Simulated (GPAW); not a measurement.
**1T-HfTe2 monolayer: work function by functional and basis**

How far do functional and basis move the work function of 1T-HfTe2 monolayer?

Main program and level: GPAW 26.7.0; GPAW, PAW setups; layer in a repeated cell with vacuum, relaxation of atoms and in-plane cell, in the first sound run; inputs show where later runs differ.

## (1) The structure

The cell holds 3 atoms: 2 Te and 1 Hf. Its edges and angles: a = 3.970 Å, b = 3.970 Å, c = 21.793 Å, α = 90.0°, β = 90.0°, γ = 120.0°. Vacuum lies along c.

## (2) Relaxing the atoms

Forces are removed first; all later runs use this geometry.

Contents of run.py:

```python
import json
import numpy as np
from ase import Atoms
from ase.filters import FrechetCellFilter
from ase.optimize import BFGS
from gpaw import GPAW, PW

slab = Atoms(
    ['Te', 'Hf', 'Te'],
    positions=[
        [1.98500, 1.14604, 9.00000],
        [0.00000, 0.00000, 10.89657],
        [-0.00000, 2.29208, 12.79315]],
    cell=[[3.97, 0.0, 0.0], [-1.985, 3.43812, 0.0], [0.0, 0.0, 21.7931]],
    pbc=[True, True, True])

slab.calc = GPAW(mode=PW(600), xc='PBE', kpts={'size': (9, 9, 1), 'gamma': True},
                 occupations={'name': 'fermi-dirac', 'width': 0.05}, nbands='160%',
                 convergence={'density': 1e-05}, maxiter=200,
                 symmetry={'tolerance': 1e-3}, txt='slab.txt')
result = {}
# The in-plane cell is free; stress needs a cell that repeats along all three vectors
path = []
opt = BFGS(FrechetCellFilter(slab, mask=[1, 1, 0, 0, 0, 1]), maxstep=0.2)
opt.attach(lambda: path.append((slab.get_potential_energy(), slab.positions.tolist(), slab.get_forces().tolist())))
result['relaxed'] = bool(opt.run(fmax=0.02, steps=45))
result['path'] = path
result['cell'] = slab.cell.tolist()
print('in-plane lattice', slab.cell.cellpar().round(4)[[0, 1, 5]])
energy = slab.get_potential_energy()
fermi = slab.calc.get_fermi_level()
v = slab.calc.get_electrostatic_potential().mean((0, 1)) - fermi
n = slab.calc.get_pseudo_density().mean((0, 1))
L = slab.cell[2, 2]
z = np.arange(len(v)) * L / len(v)
low, high = slab.positions[:, 2].min(), slab.positions[:, 2].max()
below, above = np.interp([low - 6.8, high + 6.8], z, v)
slopes = [np.interp(x, z, np.gradient(v, z)) for x in (low - 6.8, high + 6.8)]
eps = np.array([[slab.calc.get_eigenvalues(k, s) for k in range(len(slab.calc.get_ibz_k_points()))]
                for s in range(slab.calc.get_number_of_spins())]) - fermi
top, bottom = eps[eps < 0].max(), eps[eps > 0].min()
dipole = slab.get_dipole_moment()[2]
print(f'energy {energy:.4f} eV, Fermi level {fermi:.4f} eV, dipole {dipole:.5f} e A')
print(f'potential 6.8 A off the faces, from the Fermi level: lower {below:.4f} eV, upper {above:.4f} eV')
print(f'slope of the potential there: lower {slopes[0]:.5f}, upper {slopes[1]:.5f} eV/A')
print(f'nearest levels on the mesh: {top:.4f} and {bottom:.4f} eV')
print('magnetic moment', round(slab.get_magnetic_moment(), 3))
result.update(energy=energy, fermi=fermi, dipole=dipole, below=below, above=above, slopes=slopes, edges=[top, bottom],
              z=z.tolist(), v=v.tolist(), n=n.tolist(), positions=slab.positions.tolist(),
              forces=slab.get_forces(apply_constraint=False).tolist(), moments=slab.get_magnetic_moments().tolist())
json.dump(result, open('result.json', 'w'))
```

Started as:

```sh
OMP_NUM_THREADS=1 OPENBLAS_NUM_THREADS=1 python run.py
```

Output:

```text
Step          Energy          fmax
BFGS:    0      -16.273485        1.023401
BFGS:    1      -16.309564        0.878296
BFGS:    2      -16.390864        0.269374
BFGS:    3      -16.393223        0.175747
BFGS:    4      -16.395198        0.133069
BFGS:    5      -16.402557        0.166342
BFGS:    6      -16.405449        0.100668
BFGS:    7      -16.406532        0.021993
BFGS:    8      -16.406586        0.001204
in-plane lattice [  3.9765   3.9765 120.    ]
energy -16.4035 eV, Fermi level -1.3456 eV, dipole -0.00014 e A
potential 6.8 A off the faces, from the Fermi level: lower 4.7746 eV, upper 4.7730 eV
slope of the potential there: lower 0.00044, upper 0.00025 eV/A
nearest levels on the mesh: -0.2086 and 0.0382 eV
magnetic moment 0.0
```

The job ended after 5.6 min (1 thread of Arm Neoverse V2, shared host; peak memory 0.41 GiB).

This step gave:

```yaml
dipole_along_the_normal: -1.37e-4 e·Å
levels_nearest_the_fermi_level_on_the_mesh: -0.2086, 0.03816 eV from the Fermi level
```

Table of electrostatic potential energy of an electron (without an applied field's), less the Fermi level, planar mean by z:

z (Å), electrostatic potential energy of an electron (without an applied field's), less the Fermi level, planar mean (eV) and a bar from the least value:
```
        0        4.8 ##############################
        1        4.8 ##############################
        2        4.8 ##############################
        3        4.8 ##############################
        4        4.8 ##############################
        5        4.8 ##############################
        6        4.8 ##############################
        7        4.6 ##############################
        8        2.6 ###########################
        9      -14.4 
       10       -4.3 ################
       11      -14.0 #
       12       -5.5 ##############
       13      -10.2 #######
       14        3.6 ############################
       15        4.7 ##############################
       16        4.8 ##############################
       17        4.8 ##############################
       18        4.8 ##############################
       19        4.8 ##############################
       20        4.8 ##############################
       21        4.8 ##############################
```

The pseudo valence density, planar mean by z:

| z (Å) | pseudo valence density, planar mean (e/Å³) |
| --- | --- |
| 5.0 | 2.0e-5 |
| 5.5 | 8.2e-5 |
| 6.0 | 3.4e-4 |
| 6.5 | 0.00139 |
| 7.0 | 0.00575 |
| 7.5 | 0.0234 |
| 8.0 | 0.0883 |
| 8.5 | 0.225 |
| 9.0 | 0.125 |
| 9.5 | 0.256 |
| 10.0 | 0.296 |
| 10.5 | 0.493 |
| 11.0 | 0.739 |
| 11.5 | 0.353 |
| 12.0 | 0.303 |
| 12.5 | 0.155 |
| 13.0 | 0.204 |
| 13.5 | 0.169 |
| 14.0 | 0.0527 |
| 14.5 | 0.0132 |
| 15.0 | 0.00314 |
| 15.5 | 7.6e-4 |
| 16.0 | 1.9e-4 |
| 16.5 | 4.6e-5 |

The relaxation lowered the energy of the cell by 0.136 eV (energies extrapolated to zero smearing; the optimiser's log prints free energies). The largest force left on a free atom is 6.5e-5 eV/Å.

## (3) The slab's potential

With the geometry fixed, the planar mean of the potential gives the vacuum level on each side.

This step: GPAW, PAW setups; slab in vacuum (GPAW 26.7.0).

The cell differs from the one that the last finished run ended in (c 21.793 → 21.537 Å).

run.py, as its differences from that of step 2:

```diff
@@ -3,4 +3,2 @@
 from ase import Atoms
-from ase.filters import FrechetCellFilter
-from ase.optimize import BFGS
 from gpaw import GPAW, PW
@@ -10,21 +8,14 @@
     positions=[
-        [1.98500, 1.14604, 9.00000],
-        [0.00000, 0.00000, 10.89657],
-        [-0.00000, 2.29208, 12.79315]],
-    cell=[[3.97, 0.0, 0.0], [-1.985, 3.43812, 0.0], [0.0, 0.0, 21.7931]],
-    pbc=[True, True, True])
+        [1.98823, 1.14790, 9.00000],
+        [-0.00000, 0.00000, 10.76837],
+        [-0.00000, 2.29581, 12.53675]],
+    cell=[[3.97645, 0.0, 0.0], [-1.98823, 3.44371, 0.0], [0.0, 0.0, 21.5368]],
+    pbc=[True, True, False])
 
-slab.calc = GPAW(mode=PW(600), xc='PBE', kpts={'size': (9, 9, 1), 'gamma': True},
+slab.calc = GPAW(mode=PW(400), xc='PBE', kpts={'size': (9, 9, 1), 'gamma': True},
                  occupations={'name': 'fermi-dirac', 'width': 0.05}, nbands='160%',
                  convergence={'density': 1e-05}, maxiter=200,
+                 poissonsolver={'dipolelayer': 'xy'},
                  symmetry={'tolerance': 1e-3}, txt='slab.txt')
 result = {}
-# The in-plane cell is free; stress needs a cell that repeats along all three vectors
-path = []
-opt = BFGS(FrechetCellFilter(slab, mask=[1, 1, 0, 0, 0, 1]), maxstep=0.2)
-opt.attach(lambda: path.append((slab.get_potential_energy(), slab.positions.tolist(), slab.get_forces().tolist())))
-result['relaxed'] = bool(opt.run(fmax=0.02, steps=45))
-result['path'] = path
-result['cell'] = slab.cell.tolist()
-print('in-plane lattice', slab.cell.cellpar().round(4)[[0, 1, 5]])
 energy = slab.get_potential_energy()
```

Output:

```text
energy -16.3789 eV, Fermi level -1.3042 eV, dipole -0.00135 e A
potential 6.8 A off the faces, from the Fermi level: lower 4.7692 eV, upper 4.7777 eV
slope of the potential there: lower 0.00009, upper -0.00009 eV/A
nearest levels on the mesh: -0.2082 and 0.0381 eV
magnetic moment 0.0
```

The job ended after 23 s (1 thread; peak memory 0.22 GiB).

Numbers from this step:

| Item | Value |
| --- | --- |
| dipole along the normal | -0.001346 e·Å |
| levels nearest the Fermi level on the mesh | -0.2082, 0.03814 eV from the Fermi level |
| upper work function | 4.778 eV |
| lower work function | 4.769 eV |

Table of electrostatic potential energy of an electron (without an applied field's), less the Fermi level, planar mean by z:

z (Å), electrostatic potential energy of an electron (without an applied field's), less the Fermi level, planar mean (eV) and a bar from the least value:
```
      0.0        4.8 ##############################
      0.5        4.8 ##############################
      1.0        4.8 ##############################
      1.5        4.8 ##############################
      2.0        4.8 ##############################
      2.5        4.8 ##############################
      3.0        4.8 ##############################
      3.5        4.8 ##############################
      4.0        4.8 ##############################
      4.5        4.8 ##############################
      5.0        4.8 ##############################
      5.5        4.8 ##############################
      6.0        4.8 ##############################
      6.5        4.7 ##############################
      7.0        4.6 ##############################
      7.5        4.0 #############################
      8.0        1.7 #########################
      8.5       -6.1 ##############
      9.0      -15.4 
      9.5       -7.9 ###########
     10.0       -4.7 ################
     10.5      -11.9 #####
     11.0      -12.5 ####
     11.5       -5.0 ################
     12.0       -7.3 ############
     12.5      -15.4 
     13.0       -7.0 #############
     13.5        1.4 #########################
     14.0        3.9 #############################
     14.5        4.6 ##############################
     15.0        4.7 ##############################
     15.5        4.8 ##############################
     16.0        4.8 ##############################
     16.5        4.8 ##############################
     17.0        4.8 ##############################
     17.5        4.8 ##############################
     18.0        4.8 ##############################
     18.5        4.8 ##############################
     19.0        4.8 ##############################
     19.5        4.8 ##############################
     20.0        4.8 ##############################
     20.5        4.8 ##############################
     21.0        4.8 ##############################
```

The pseudo valence density, planar mean oscillates, so the rows of the table below give means over windows of 1 Å about each position, cut where the curve ends. Its maxima inside the range that stand out by 2 % of the span (Å: e/Å³): 8.4: 0.233, 10.8: 0.772, 13.1: 0.233. Its minima: 9.0: 0.103, 12.5: 0.103.

Pseudo valence density, planar mean against z; means over each step:

| z (Å) | pseudo valence density, planar mean (e/Å³) |
| --- | --- |
| 5 | 4.1e-5 |
| 6 | 6.9e-4 |
| 7 | 0.0117 |
| 8 | 0.129 |
| 9 | 0.186 |
| 10 | 0.366 |
| 11 | 0.572 |
| 12 | 0.258 |
| 13 | 0.178 |
| 14 | 0.0498 |
| 15 | 0.00321 |
| 16 | 1.8e-4 |
| 17 | 1.1e-5 |

The potential is flat to 8.5e-5 eV/Å where it is read, so the vacuum is wide enough.

## (4) Self-consistent run: xc = "RPBE"

The same geometry under RPBE, to see how far the functional moves the levels against the vacuum.

run.py, as its differences from that of step 3:

```diff
@@ -14,3 +14,3 @@
 
-slab.calc = GPAW(mode=PW(400), xc='PBE', kpts={'size': (9, 9, 1), 'gamma': True},
+slab.calc = GPAW(mode=PW(400), xc='RPBE', kpts={'size': (9, 9, 1), 'gamma': True},
                  occupations={'name': 'fermi-dirac', 'width': 0.05}, nbands='160%',
```

Output:

```text
energy -15.4201 eV, Fermi level -1.1886 eV, dipole -0.00134 e A
potential 6.8 A off the faces, from the Fermi level: lower 4.6562 eV, upper 4.6647 eV
slope of the potential there: lower 0.00008, upper -0.00008 eV/A
nearest levels on the mesh: -0.2326 and 0.0391 eV
magnetic moment 0.0
```

The job ended after 23 s (1 thread; peak memory 0.22 GiB).

Numbers from this step:

```
dipole along the normal                    : -0.001342 e·Å
levels nearest the Fermi level on the mesh : -0.2326, 0.03909 eV from the Fermi level
upper work function                        : 4.665 eV
lower work function                        : 4.656 eV
```

Table of electrostatic potential energy of an electron (without an applied field's), less the Fermi level, planar mean by z:

| z (Å) | electrostatic potential energy of an electron (without an applied field's), less the Fermi level, planar mean (eV) |
| --- | --- |
| 0 | 4.66 |
| 1 | 4.66 |
| 2 | 4.66 |
| 3 | 4.66 |
| 4 | 4.66 |
| 5 | 4.66 |
| 6 | 4.64 |
| 7 | 4.47 |
| 8 | 1.58 |
| 9 | -15.5 |
| 10 | -4.83 |
| 11 | -12.7 |
| 12 | -7.40 |
| 13 | -7.07 |
| 14 | 3.82 |
| 15 | 4.61 |
| 16 | 4.66 |
| 17 | 4.66 |
| 18 | 4.66 |
| 19 | 4.66 |
| 20 | 4.66 |
| 21 | 4.66 |

The pseudo valence density, planar mean oscillates, so the rows of the table below give means over windows of 1 Å about each position, cut where the curve ends. Its maxima inside the range that stand out by 2 % of the span (Å: e/Å³): 8.4: 0.233, 10.8: 0.772, 13.1: 0.233. Its minima: 9.0: 0.104, 12.5: 0.104.

Table of pseudo valence density, planar mean by z; means over each step:

z (Å), pseudo valence density, planar mean (e/Å³) and a bar:
```
        5      0.000 
        6      0.001 
        7      0.012 #
        8      0.129 #######
        9      0.186 ##########
       10      0.365 ###################
       11      0.572 ##############################
       12      0.258 ##############
       13      0.178 #########
       14      0.050 ###
       15      0.003 
       16      0.000 
       17      0.000
```

Force by atom:

| atom | x (eV/Å) | y (eV/Å) | z (eV/Å) | size |
| --- | --- | --- | --- | --- |
| Te1 | 0.000 | 0.000 | -0.207 | 0.207 |
| Hf2 | 0.000 | 0.000 | 0.000 | 0.000 |
| Te3 | 0.000 | 0.000 | 0.207 | 0.207 |

The upper face's work function is 4.665 eV, against 4.778 eV in the first plane-wave PBE run at this geometry.

## (5) Self-consistent run: xc = "LDA"

The same geometry under LDA, to see how far the functional moves the levels against the vacuum.

run.py, as its differences from that of step 4:

```diff
@@ -14,3 +14,3 @@
 
-slab.calc = GPAW(mode=PW(400), xc='RPBE', kpts={'size': (9, 9, 1), 'gamma': True},
+slab.calc = GPAW(mode=PW(400), xc='LDA', kpts={'size': (9, 9, 1), 'gamma': True},
                  occupations={'name': 'fermi-dirac', 'width': 0.05}, nbands='160%',
```

Output:

```text
energy -18.2049 eV, Fermi level -1.6121 eV, dipole -0.00136 e A
potential 6.8 A off the faces, from the Fermi level: lower 5.0595 eV, upper 5.0680 eV
slope of the potential there: lower 0.00009, upper -0.00009 eV/A
nearest levels on the mesh: -0.1684 and 0.0352 eV
magnetic moment 0.0
```

Elapsed: 21 s, on 1 thread; peak memory 0.21 GiB.

Numbers from this step:

```yaml
dipole_along_the_normal: -0.001360 e·Å
levels_nearest_the_fermi_level_on_the_mesh: -0.1684, 0.03523 eV from the Fermi level
upper_work_function: 5.068 eV
lower_work_function: 5.059 eV
```

The upper face's work function is 5.068 eV, against 4.778 eV in the first plane-wave PBE run at this geometry.

## (6) Self-consistent run: xc = "revPBE"

The same geometry under revPBE, to see how far the functional moves the levels against the vacuum.

run.py, as its differences from that of step 5:

```diff
@@ -14,3 +14,3 @@
 
-slab.calc = GPAW(mode=PW(400), xc='LDA', kpts={'size': (9, 9, 1), 'gamma': True},
+slab.calc = GPAW(mode=PW(400), xc='revPBE', kpts={'size': (9, 9, 1), 'gamma': True},
                  occupations={'name': 'fermi-dirac', 'width': 0.05}, nbands='160%',
```

Output:

```text
energy -15.5507 eV, Fermi level -1.2038 eV, dipole -0.00134 e A
potential 6.8 A off the faces, from the Fermi level: lower 4.6631 eV, upper 4.6716 eV
slope of the potential there: lower 0.00008, upper -0.00008 eV/A
nearest levels on the mesh: -0.2261 and 0.0388 eV
magnetic moment 0.0
```

Elapsed: 23 s, on 1 thread; peak memory 0.22 GiB.

This step gave:

- dipole along the normal: -0.001343 e·Å
- levels nearest the Fermi level on the mesh: -0.2261, 0.03881 eV from the Fermi level
- upper work function: 4.672 eV
- lower work function: 4.663 eV

The upper face's work function is 4.672 eV, against 4.778 eV in the first plane-wave PBE run at this geometry.

## (7) OptPBE vdW: xc = "optPBE-vdW"

The same geometry under optPBE-vdW, to see how far the functional moves the levels against the vacuum (the van der Waals functionals take revPBE setups).

run.py, as its differences from that of step 6:

```diff
@@ -14,3 +14,3 @@
 
-slab.calc = GPAW(mode=PW(400), xc='revPBE', kpts={'size': (9, 9, 1), 'gamma': True},
+slab.calc = GPAW(mode=PW(400), xc='optPBE-vdW', kpts={'size': (9, 9, 1), 'gamma': True},
                  occupations={'name': 'fermi-dirac', 'width': 0.05}, nbands='160%',
```

Output:

```text
energy -63.6164 eV, Fermi level -1.4167 eV, dipole -0.00134 e A
potential 6.8 A off the faces, from the Fermi level: lower 4.9395 eV, upper 4.9480 eV
slope of the potential there: lower 0.00008, upper -0.00008 eV/A
nearest levels on the mesh: -0.2517 and 0.0405 eV
magnetic moment 0.0
```

Run time: 33 s. Hardware: 1 thread; peak memory 0.42 GiB.

This step gave:

```yaml
levels_nearest_the_fermi_level_on_the_mesh: -0.2517, 0.04054 eV from the Fermi level
upper_work_function: 4.948 eV
lower_work_function: 4.939 eV
```

The electrostatic potential energy of an electron (without an applied field's), less the Fermi level, planar mean by z:

| z (Å) | electrostatic potential energy of an electron (without an applied field's), less the Fermi level, planar mean (eV) |
| --- | --- |
| 0 | 4.94 |
| 1 | 4.94 |
| 2 | 4.94 |
| 3 | 4.94 |
| 4 | 4.94 |
| 5 | 4.94 |
| 6 | 4.93 |
| 7 | 4.73 |
| 8 | 1.74 |
| 9 | -15.4 |
| 10 | -4.75 |
| 11 | -12.6 |
| 12 | -7.32 |
| 13 | -6.95 |
| 14 | 4.04 |
| 15 | 4.89 |
| 16 | 4.94 |
| 17 | 4.95 |
| 18 | 4.95 |
| 19 | 4.95 |
| 20 | 4.95 |
| 21 | 4.95 |

The upper face's work function is 4.948 eV, against 4.778 eV in the first plane-wave PBE run at this geometry.

## (8) Self-consistent run: xc = "vdW-DF2"

The same geometry under vdW-DF2, to see how far the functional moves the levels against the vacuum (the van der Waals functionals take revPBE setups).

run.py, as its differences from that of step 7:

```diff
@@ -14,3 +14,3 @@
 
-slab.calc = GPAW(mode=PW(400), xc='optPBE-vdW', kpts={'size': (9, 9, 1), 'gamma': True},
+slab.calc = GPAW(mode=PW(400), xc='vdW-DF2', kpts={'size': (9, 9, 1), 'gamma': True},
                  occupations={'name': 'fermi-dirac', 'width': 0.05}, nbands='160%',
```

Output:

```text
energy -367.2044 eV, Fermi level -1.4303 eV, dipole -0.00134 e A
potential 6.8 A off the faces, from the Fermi level: lower 5.0238 eV, upper 5.0323 eV
slope of the potential there: lower 0.00007, upper -0.00007 eV/A
nearest levels on the mesh: -0.2926 and 0.0425 eV
magnetic moment 0.0
```

The job ended after 31 s (1 thread; peak memory 0.42 GiB).

Numbers from this step:

| Item | Value |
| --- | --- |
| dipole along the normal | -0.001344 e·Å |
| levels nearest the Fermi level on the mesh | -0.2926, 0.04245 eV from the Fermi level |
| upper work function | 5.032 eV |
| lower work function | 5.024 eV |

The upper face's work function is 5.032 eV, against 4.778 eV in the first plane-wave PBE run at this geometry.

(Part 1 of 2 ends here.)

[Logs are printed without paths, hosts, clocks, repeated set-up lines and the standing remarks that a program may print on its own settings, such as how far it seeks lower states.]

[Hosts, paths, dates, database ids (printed as entryN), source tags and the programs' standing remarks are cut or masked in the printed files.]
